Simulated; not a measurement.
## (AlN)3(SiC)1 [0001] superlattice, started as wurtzite: from the cell to its phonons

Task: relax (AlN)3(SiC)1 [0001] superlattice, started as wurtzite, then find its harmonic phonons.

Program: an electronic-structure code. Level of theory: DFT PBE, scalar-relativistic, plane waves, PAW. Results are calculated unless marked as measured.

Most raw output is cut from this account.

The structure was built from a prototype and need not be the compound's stable phase.

### Step 1. The structure

It takes space group P3m1 (No. 156, trigonal). Conventional cell: a = 3.102 Å, b = 3.102 Å, c = 9.995 Å, α = 90.00°, β = 90.00°, γ = 120.00°. Al has 1 N at 1.87 Å and 3 C at 1.90 Å nearest. Nearest to Al lie 4 N at 1.87 to 1.90 Å. Al has 4 N at 1.87 to 1.90 Å nearest. C has 1 Si at 1.87 Å and 3 Al at 1.90 Å nearest. N has 4 Al at 1.87 to 1.90 Å nearest. Nearest to N lie 4 Al at 1.87 to 1.90 Å. Farther neighbours and most contacts between anions are not listed.

Coordinates:

```
Al C N Si
1.0
     3.10250    0.00000    0.00000
    -1.55125    2.68684    0.00000
     0.00000    0.00000    9.99500
Al C N Si
3 1 3 1
Direct
  0.33333 0.66667 0.00000
  0.66667 0.33333 0.25000
  0.33333 0.66667 0.50000
  0.66667 0.33333 0.93750
  0.33333 0.66667 0.18750
  0.66667 0.33333 0.43750
  0.33333 0.66667 0.68750
  0.66667 0.33333 0.75000
```

### Step 2. Rough relaxation

The start is far from rest, so a relaxation with loose tolerances brings it close first.

The input, input.yaml:

```yaml
crystal:
  lattice:
    - [3.1025, 0.0, 0.0]
    - [-1.55125, 2.68684, 0.0]
    - [0.0, 0.0, 9.995]
  atoms:
    - { symbol: Al, position: [0.333333, 0.666667, 0.0] }
    - { symbol: Al, position: [0.666667, 0.333333, 0.25] }
    - { symbol: Al, position: [0.333333, 0.666667, 0.5] }
    - { symbol: C, position: [0.666667, 0.333333, 0.9375] }
    - { symbol: "N", position: [0.333333, 0.666667, 0.1875] }
    - { symbol: "N", position: [0.666667, 0.333333, 0.4375] }
    - { symbol: "N", position: [0.333333, 0.666667, 0.6875] }
    - { symbol: Si, position: [0.666667, 0.333333, 0.75] }
kpoints:
  mp_grid: { grid: [9, 9, 2] }
hamiltonian:
  xc: pbe
scf:
  occupations: { method: gaussian, width: 0.1 }
output:
  forces: true
  stress: true
  eigenvalues: true
relax:
  adjacent_minimum: "off"
  f_tol: 0.05
  max_steps: 80
  cell: { stress_tol: 0.5 }
```

Command:

```bash
$ dft run input.yaml --threads 8 --pin off --max-ram 14336MiB --backend cpu --events-out ev --progress --plain --runs-dir out
```

Wall time 6 s (8 threads of Arm Neoverse V2, shared host); peak memory 0.44 GiB; 40 s of CPU time.

The steps of the relaxation:

```csv
step,energy less that of the first step (eV),largest force component (eV/Å),pressure (GPa),volume (Å³)
1,0.0000,4.3690,6.91,83.32
2,-0.4787,2.6017,2.70,84.75
3,-0.5066,3.5200,2.31,85.71
4,-0.6418,0.2002,0.46,85.87
5,-0.6441,0.0944,0.11,85.98
6,-0.6444,0.0170,0.04,86.00
7*,-0.6532,0.0170,0.20,86.00
```

Relaxation steps marked * repeat the geometry before them on a plane-wave basis chosen anew for their cell, so energy and pressure can jump there.

The run keeps the 6 symmetry operations that it works with, so distortions that break them were not tested.

```csv
"conventional cell, symmetrised",before,after,change
a (Å),3.102,3.143,+1.3 %
b (Å),3.102,3.143,+1.3 %
c (Å),9.995,10.056,+0.6 %
volume (Å³/atom),10.41,10.75,+3.2 %
```

The atoms that moved most (Å, as changes of fractional coordinates times the final cell):

```csv
atom,dx,dy,dz,length
Si8,0.000,0.000,0.117,0.117
Al3,0.000,0.000,-0.099,0.099
N5,0.000,0.000,0.067,0.067
Al2,0.000,0.000,-0.052,0.052
C4,0.000,0.000,-0.035,0.035
N6,0.000,0.000,0.024,0.024
Al1,0.000,0.000,-0.015,0.015
N7,0.000,0.000,-0.005,0.005
```

A gap read on the k-mesh alone can miss the band edges.

This step gave:

```
pressure           : 0.2031 GPa
volume per atom    : 10.75 Å³
gap on the k-mesh  : 0.3586 eV
direct gap on mesh : 0.3586 eV
```

In this step the volume went from 10.41 to 10.75 Å³/atom.

### Step 3. Relaxation

Harmonic phonons are second derivatives at a point where the forces vanish, and they are wanted at zero stress, so atoms and cell are relaxed first.

The input, input.yaml:

```yaml
crystal:
  lattice:
    - [3.1425404491, 0.0, 0.0]
    - [-1.5712702245, 2.7215198613, 0.0]
    - [0.0, 0.0, 10.0560220036]
  atoms:
    - { symbol: Al, position: [0.3333333333, 0.6666666667, -0.0014681658] }
    - { symbol: Al, position: [0.6666666667, 0.3333333333, 0.2447877029] }
    - { symbol: Al, position: [0.3333333333, 0.6666666667, 0.4901233481] }
    - { symbol: C, position: [0.6666666667, 0.3333333333, 0.9339724202] }
    - { symbol: "N", position: [0.3333333333, 0.6666666667, 0.1941398114] }
    - { symbol: "N", position: [0.6666666667, 0.3333333333, 0.4398694773] }
    - { symbol: "N", position: [0.3333333333, 0.6666666667, 0.6869787562] }
    - { symbol: Si, position: [0.6666666667, 0.3333333333, 0.7615966497] }
kpoints:
  mp_grid: { grid: [12, 12, 4] }
hamiltonian:
  xc: pbe
scf:
  occupations: { method: gaussian, width: 0.02 }
output:
  forces: true
  stress: true
  eigenvalues: true
  write_density: true
  write_potential: true
  elf: true
  volumetric_format: npy
relax:
  adjacent_minimum: "off"
  f_tol: 0.005
  max_steps: 80
  cell: { stress_tol: 0.05 }
```

The job ended after 7.5 s (8 threads; peak memory 0.51 GiB; 55 s of CPU time).

Little changed from the start: no atom moved by 0.005 Å and no cell edge by 0.1 %.

This step gave:

* pressure: 0.007107 GPa
* gap on the k-mesh: 0.3513 eV
* volume per atom: 10.76 Å³
* direct gap on mesh: 0.3513 eV

Electrostatic potential energy in the ac plane at fractional y = 0.333, with atoms of Al and C and N and Si within 0.2 Å of it. With pseudopotentials it is smooth inside the atoms' cores, unlike the true potential.

Ten even steps from '0' (-51 eV) to '9' (11 eV), each cell a mean:
```
9888899873113689
9999999850000379
9999999975334799
9999999987666789
9999998642112368
8999987520000147
8999998642101367
9999999887666789
9999999999999999
9999999999999999
9988899999999999
8877889998778999
8887889863112589
9988999851000379
9999999986445799
9999999998888899
9999998777777778
8999998678888767
8999998777888767
9999999877777788
9999999998888999
9999999999999999
9988899999999999
9888889999889999
```
Columns run along a (3.1 Å; values clipped at the 3rd and 97th percentile), rows up along c (10.1 Å). Atoms in or near the plane, at fractional coordinates: Al at (0.67, 0.24), C at (0.67, 0.93), N at (0.67, 0.44), Si at (0.67, 0.76).

Valence density in the ac plane at fractional y = 0.333, with atoms of Al and C and N and Si within 0.2 Å of it. It is the smooth field of the valence electrons, not physical close to the nuclei.

Ten even steps from '0' (0.1 e/Å³) to '9' (3.6 e/Å³), each cell a mean:
```
0000001234444321
0000001234554421
0000000123443211
0000000112222110
0000000000000000
0000000000000000
1111111000000000
0011100000000000
0000000000000000
0000000000000000
0000000000000000
0000000112232110
0000001247887531
0000001258999631
0000000124554310
0000000001111100
0000000000000000
0000000000000000
0111110000000000
0111100000000000
0000000000000000
0000000000000000
0000000000000000
0000000111111110
```
Columns run along a (3.1 Å), rows up along c (10.1 Å). Atoms in or near the plane, at fractional coordinates: Al at (0.67, 0.24), C at (0.67, 0.93), N at (0.67, 0.44), Si at (0.67, 0.76).

ELF in the ac plane at fractional y = 0.333, with atoms of Al and C and N and Si within 0.2 Å of it. It is the smooth field of the valence electrons, not physical close to the nuclei.

Values, 24 rows by 16 columns, each cell a mean:
```
0.79 0.56 0.28 0.23 0.44 0.74 0.85 0.86 0.82 0.65 0.44 0.40 0.58 0.78 0.86 0.86
0.73 0.50 0.27 0.23 0.41 0.67 0.80 0.81 0.72 0.42 0.12 0.07 0.29 0.65 0.80 0.81
0.58 0.34 0.17 0.15 0.27 0.51 0.68 0.76 0.77 0.71 0.61 0.59 0.68 0.76 0.77 0.72
0.42 0.21 0.10 0.09 0.16 0.35 0.57 0.73 0.81 0.84 0.84 0.84 0.84 0.83 0.77 0.63
0.31 0.19 0.13 0.13 0.17 0.27 0.40 0.48 0.49 0.48 0.47 0.48 0.48 0.48 0.49 0.44
0.48 0.43 0.39 0.38 0.41 0.46 0.50 0.42 0.27 0.20 0.34 0.39 0.21 0.21 0.37 0.49
0.67 0.64 0.61 0.61 0.63 0.66 0.68 0.63 0.47 0.28 0.19 0.17 0.21 0.39 0.60 0.68
0.60 0.61 0.62 0.62 0.61 0.60 0.58 0.54 0.46 0.35 0.26 0.24 0.30 0.41 0.51 0.57
0.39 0.47 0.52 0.52 0.49 0.42 0.33 0.25 0.19 0.16 0.13 0.13 0.14 0.17 0.22 0.29
0.17 0.24 0.31 0.32 0.28 0.20 0.14 0.10 0.09 0.08 0.09 0.09 0.08 0.08 0.09 0.12
0.19 0.15 0.13 0.13 0.15 0.18 0.23 0.30 0.36 0.40 0.43 0.43 0.41 0.37 0.32 0.25
0.53 0.31 0.14 0.12 0.23 0.46 0.64 0.72 0.76 0.76 0.75 0.75 0.76 0.76 0.74 0.67
0.73 0.47 0.20 0.16 0.35 0.66 0.80 0.84 0.82 0.68 0.46 0.42 0.60 0.79 0.84 0.82
0.68 0.43 0.19 0.16 0.33 0.61 0.77 0.82 0.78 0.56 0.26 0.20 0.46 0.74 0.82 0.79
0.47 0.25 0.12 0.10 0.19 0.40 0.60 0.74 0.80 0.81 0.78 0.77 0.80 0.81 0.76 0.65
0.20 0.11 0.08 0.07 0.10 0.17 0.30 0.49 0.68 0.80 0.85 0.85 0.82 0.73 0.56 0.36
0.21 0.23 0.24 0.25 0.23 0.22 0.19 0.18 0.19 0.24 0.27 0.28 0.25 0.20 0.17 0.18
0.56 0.60 0.60 0.60 0.60 0.57 0.47 0.25 0.05 0.03 0.03 0.04 0.03 0.01 0.14 0.41
0.73 0.74 0.72 0.72 0.73 0.73 0.67 0.46 0.16 0.03 0.03 0.04 0.02 0.05 0.34 0.66
0.66 0.68 0.69 0.69 0.68 0.67 0.61 0.49 0.29 0.12 0.04 0.03 0.06 0.19 0.43 0.60
0.44 0.51 0.55 0.55 0.52 0.47 0.39 0.29 0.20 0.13 0.09 0.09 0.11 0.16 0.25 0.35
0.20 0.25 0.29 0.30 0.27 0.22 0.17 0.14 0.12 0.12 0.12 0.12 0.12 0.12 0.13 0.15
0.24 0.17 0.13 0.13 0.16 0.22 0.30 0.37 0.42 0.44 0.45 0.45 0.45 0.43 0.39 0.32
0.64 0.39 0.18 0.15 0.30 0.56 0.72 0.78 0.78 0.76 0.72 0.72 0.74 0.78 0.79 0.75
```
Columns run along a (3.1 Å), rows up along c (10.1 Å). Atoms in or near the plane, at fractional coordinates: Al at (0.67, 0.24), C at (0.67, 0.93), N at (0.67, 0.44), Si at (0.67, 0.76).

In this step the volume went from 10.75 to 10.76 Å³/atom.

### Step 4. Tight relaxation

Phonons need a cell at rest on their own settings, so the relaxation is repeated with tight tolerances on forces and stress, using the mesh and the filling of the phonon run that follows.

The input, input.yaml:

```yaml
crystal:
  lattice:
    - [3.1435493147, 0.0, 0.0]
    - [-1.5717746573, 2.7223935646, 0.0]
    - [0.0, 0.0, 10.0605863873]
  atoms:
    - { symbol: Al, position: [0.3333333333, 0.6666666667, -0.001519886] }
    - { symbol: Al, position: [0.6666666667, 0.3333333333, 0.2447530255] }
    - { symbol: Al, position: [0.3333333333, 0.6666666667, 0.49016266] }
    - { symbol: C, position: [0.6666666667, 0.3333333333, 0.9339985542] }
    - { symbol: "N", position: [0.3333333333, 0.6666666667, 0.1940436858] }
    - { symbol: "N", position: [0.6666666667, 0.3333333333, 0.43983168] }
    - { symbol: "N", position: [0.3333333333, 0.6666666667, 0.6870852649] }
    - { symbol: Si, position: [0.6666666667, 0.3333333333, 0.7616450157] }
kpoints:
  mp_grid: { grid: [12, 12, 4] }
hamiltonian:
  xc: pbe
scf:
  occupations: { method: fixed }
output:
  forces: true
  stress: true
  eigenvalues: true
relax:
  adjacent_minimum: "off"
  f_tol: 0.001
  max_steps: 60
  cell: { stress_tol: 0.01 }
```

Wall time 6 s (8 threads); peak memory 0.5 GiB; 44 s of CPU time.

Little changed from the start: no atom moved by 0.005 Å and no cell edge by 0.1 %.

Numbers from this step:

```yaml
pressure: 0.003437 GPa
gap_on_the_k_mesh: 0.3512 eV
direct_gap_on_mesh: 0.3512 eV
```

The largest force component left is 0.38 meV/Å and the pressure is 0.003 GPa, within the tolerances set. The cell now holds 10.76 Å³/atom.

### Step 5. Modes at Γ

The zone centre is the only wavevector solved here; it holds the modes that light can see, as far as symmetry allows. The response to a homogeneous field gives the Born charges and the dielectric tensor.

The input, input.yaml:

```yaml
crystal:
  lattice:
    - [3.1436117243, 0.0, 0.0]
    - [-1.5718058621, 2.7224476129, 0.0]
    - [0.0, 0.0, 10.0603509923]
  atoms:
    - { symbol: Al, position: [0.3333333333, 0.6666666667, -0.0015207932] }
    - { symbol: Al, position: [0.6666666667, 0.3333333333, 0.2447516055] }
    - { symbol: Al, position: [0.3333333333, 0.6666666667, 0.4901601022] }
    - { symbol: C, position: [0.6666666667, 0.3333333333, 0.9339996743] }
    - { symbol: "N", position: [0.3333333333, 0.6666666667, 0.1940469171] }
    - { symbol: "N", position: [0.6666666667, 0.3333333333, 0.4398353994] }
    - { symbol: "N", position: [0.3333333333, 0.6666666667, 0.6870855297] }
    - { symbol: Si, position: [0.6666666667, 0.3333333333, 0.7616415651] }
kpoints:
  mp_grid: { grid: [12, 12, 4] }
hamiltonian:
  xc: pbe
scf:
  occupations: { method: fixed }
output:
  eigenvalues: true
phonons:
  method: dfpt
  dielectric: true
  rigid_motions: translations
```

Elapsed: 2.3 min, on 8 threads; peak memory 2 GiB; 17 min of CPU time.

Numbers from this step:

| Property | Result |
| --- | --- |
| sum-rule residual before enforcement | 0.001449 eV/Å² |
| miss of the charge sum rule | 0.004611 e |
| estimated error of the dielectric tensor | 0.03210 |
| estimated error of the Born charges | 0.03498 e |
| point group | 3m |
| highest optical mode at the zone centre (no LO-TO term) | 1025 cm⁻¹ |
| lowest optical zone-centre mode | 165.5 cm⁻¹ |
| mean high-frequency dielectric constant | 5.516 |
| largest Born charge (third of the trace) | 2.956 e |
| mean static dielectric constant | 11.27 |
| top of the zone-centre spectrum with the field | 1059 cm⁻¹ |

Without the LO-TO term. Patterns of degenerate modes are one choice out of their space. Modes at Γ, with each element's share of the kinetic energy:

```csv
mode,frequency (cm⁻¹),symmetry,Al %,C %,N %,Si %
1,0.0,acoustic,50,7,26,17
2,0.0,acoustic,50,7,26,17
3,0.0,acoustic,50,7,26,17
4,165.5,E,54,10,18,19
5,165.5,E,54,10,18,19
6,177.6,E,46,5,29,20
7,177.6,E,46,5,29,20
8,236.8,E,57,8,20,16
9,236.8,E,57,8,20,16
10,312.5,A1,48,11,17,25
11,350.5,A1,73,0,25,2
12,407.9,E,1,0,71,27
13,407.9,E,1,0,71,27
14,506.6,A1,69,2,19,10
15,578.1,A1,32,0,55,13
16,679.2,E,31,0,69,0
17,679.2,E,31,0,69,0
18,686.3,E,33,0,67,0
19,686.3,E,33,0,67,0
20,693.9,A1,8,3,87,1
21,729.8,E,30,70,1,0
22,729.8,E,30,70,1,0
23,765.1,A1,18,6,68,8
24,1025.0,A1,2,70,3,25
```

Displacements in mode 5 (165.5 cm⁻¹), the largest set to 1:
```
Al1 -0.01 -0.94  0.00
Al2  0.01  0.70  0.00
Al3  0.01  1.00  0.00
C4  -0.01 -0.98  0.00
N5   0.01  0.59  0.00
N6   0.01  1.00  0.00
N7  -0.01 -0.43  0.00
Si8 -0.01 -0.89  0.00
```

Displacements in mode 12 (407.9 cm⁻¹), the largest set to 1:
```
Al1  0.00  0.07  0.00
Al2  0.00  0.01  0.00
Al3  0.00 -0.08  0.00
C4   0.00 -0.01  0.00
N5   0.00  0.01  0.00
N6   0.00 -0.10  0.00
N7   0.02  1.00  0.00
Si8 -0.01 -0.44  0.00
```

Optical modes at the zone centre, without and with the macroscopic field of the longitudinal modes; each column is sorted by frequency, so a row need not hold one and the same mode. Modes with and without the field, by row:

```csv
rank among optical modes,no field (cm⁻¹),"q along (1, 0, 0) (cm⁻¹)","q along (0, 0, 1) (cm⁻¹)"
1,165.5,165.5,165.5
2,165.5,166.4,165.5
3,177.6,177.6,177.6
4,177.6,177.7,177.6
5,236.8,236.8,236.8
6,236.8,237.5,236.8
7,312.5,312.5,313.2
8,350.5,350.5,350.6
9,407.9,407.9,407.9
10,407.9,458.9,407.9
11,506.6,506.6,527.1
12,578.1,578.1,679.2
13,679.2,679.2,679.2
14,679.2,679.5,686.3
15,686.3,686.3,686.3
16,686.3,693.9,692.6
17,693.9,707.5,729.8
18,729.8,729.8,729.8
19,729.8,765.1,762.7
20,765.1,885.5,780.1
21,1025,1025,1059
```

Born charge (rows field, columns displacement) (e), principal values of the symmetric part by kind of site:

```csv
atom,atoms with these values,low,middle,high,mean
Al1,1,2.37,2.42,2.42,2.40
Al2,1,2.51,2.51,3.06,2.69
Al3,1,2.51,2.51,3.23,2.75
C4,1,-2.74,-2.74,-2.40,-2.63
N5,1,-3.07,-2.53,-2.53,-2.71
N6,1,-3.14,-2.51,-2.51,-2.72
N7,1,-2.78,-2.78,-2.67,-2.75
Si8,1,2.61,3.13,3.13,2.96
```

In full for Si8:

```
3.13 0.00 0.00
0.00 3.13 0.00
0.00 0.00 2.61
```

High-frequency dielectric tensor:

```
5.46 0.00 0.00
0.00 5.46 0.00
0.00 0.00 5.62
```

Static dielectric tensor (ions relaxed, fixed cell):

```
11.03  0.00  0.00
 0.00 11.03  0.00
 0.00  0.00 11.76
```

Transverse modes. Lines of the infrared spectrum (strongest = 100):

```csv
position (cm⁻¹),label,relative intensity
166,E,0.6
178,E,0.0
237,E,0.6
312,A1,0.5
350,A1,0.1
408,E,67
507,A1,43
578,A1,90
679,E,6.3
686,E,100
694,A1,0.7
730,E,94
765,A1,0.2
1025,A1,18
```

Before it was imposed, the acoustic sum rule was missed by 0.0014 eV/Å² and the charge sum rule by 0.0046 e. Small misses are needed for a sound result but don't prove that mesh and cutoff are converged. The lowest optical mode is real, 165 cm⁻¹.

### Step 6. Another isotope, element C, natural mass 12.011 amu

An isotope changes the mass and not the force constants, so no new electronic calculation is needed; the shifts show which modes move this element.

The same force constants with the mass of C changed from 12.011 to 13.003 u (phonopy, no LO-TO term). Both lists are sorted by frequency; levels can cross, so a row need not hold one and the same mode. Modes under 3 cm⁻¹ are left out. Isotope shifts, by row:

```csv
q,rank,natural mass (cm⁻¹),changed mass (cm⁻¹)
0 0 0,4,165.5,164.8
0 0 0,5,165.5,164.8
0 0 0,6,177.6,177.3
0 0 0,7,177.6,177.3
0 0 0,8,236.8,236
0 0 0,9,236.8,236
0 0 0,10,312.5,311.1
0 0 0,11,350.5,350.5
0 0 0,12,407.9,407.9
0 0 0,13,407.9,407.9
0 0 0,14,506.6,506.2
0 0 0,15,578.1,578.1
0 0 0,16,679.2,679
0 0 0,17,679.2,679
0 0 0,18,686.3,686.2
0 0 0,19,686.3,686.2
0 0 0,20,693.9,692.9
0 0 0,21,729.8,710.3
0 0 0,22,729.8,710.3
0 0 0,23,765.1,763.1
0 0 0,24,1025,997.6
```

A mode of this element alone would shift by -3.89 %. The highest zone-centre frequency without the field goes from 1025.0 to 997.6 cm⁻¹ (-2.7 %). The product of the frequency ratios over all optical modes at Γ is 0.896; the product rule, (m/m′)^(3k/2) (M′/M)^(3/2) with k = 1 such atoms and M the mass of the cell, gives 0.896.

### Step 7. Isotope substitution, element N, natural mass 14.007 amu

The same for N, from 14.01 to 15.00 u.

A mode of this element alone would shift by -3.37 %. The highest zone-centre frequency without the field goes from 1025.0 to 1024.0 cm⁻¹ (-0.1 %). The product of the frequency ratios over all optical modes at Γ is 0.755; the product rule, (m/m′)^(3k/2) (M′/M)^(3/2) with k = 3 such atoms and M the mass of the cell, gives 0.755.

### Step 8. Another isotope, element Si, natural mass 28.085 amu

The same for Si, from 28.09 to 29.97 u.

A mode of this element alone would shift by -3.20 %. The highest zone-centre frequency without the field goes from 1025.0 to 1017.1 cm⁻¹ (-0.8 %). The product of the frequency ratios over all optical modes at Γ is 0.923; the product rule, (m/m′)^(3k/2) (M′/M)^(3/2) with k = 1 such atoms and M the mass of the cell, gives 0.923.

### Step 9. What came out

| Item | Value |
| --- | --- |
| space group after relaxation (within 0.01 Å) | P3m1 |
| volume per atom | 10.8 Å³ |
| gap on the k-mesh | 0.351 eV |
| highest optical mode at the zone centre (no LO-TO term) | 1025 cm⁻¹ |
| top of the zone-centre spectrum with the field | 1059 cm⁻¹ |
| lowest optical zone-centre mode | 165 cm⁻¹ |
| mean high-frequency dielectric constant | 5.52 |
| mean static dielectric constant | 11.3 |
| largest Born charge (third of the trace) | 2.96 e |
| imaginary modes at Γ (the only wavevector solved) | none |

**Reading.** The structure is stable against zone-centre distortions, since no mode there is imaginary; runs at other wavevectors are not part of this account. Without the field, the optical modes at Γ span 165 to 1025 cm⁻¹. The dispersion is not part of this account. The highest mode in this list at Γ, 1025.0 cm⁻¹, has its largest share on C (70 % of the kinetic energy). With the macroscopic field of the longitudinal modes the top of the zone-centre spectrum lies at 1059 cm⁻¹, against 1025 cm⁻¹ without it. Lattice motion raises the mean dielectric constant from 5.516 to 11.27. The strongest infrared line is at 686 cm⁻¹. The starting cell was built on a prototype and not taken from a measurement, so the phase need not exist. These are harmonic frequencies at zero temperature: anharmonic shifts, linewidths and thermal expansion are left out.

[Logs are printed without paths, hosts, clocks, repeated set-up lines and the standing remarks that a program may print on its own settings, such as how far it seeks lower states.]

[Hosts, paths, dates, database ids (printed as entryN), source tags and the programs' standing remarks are cut or masked in the printed files.]
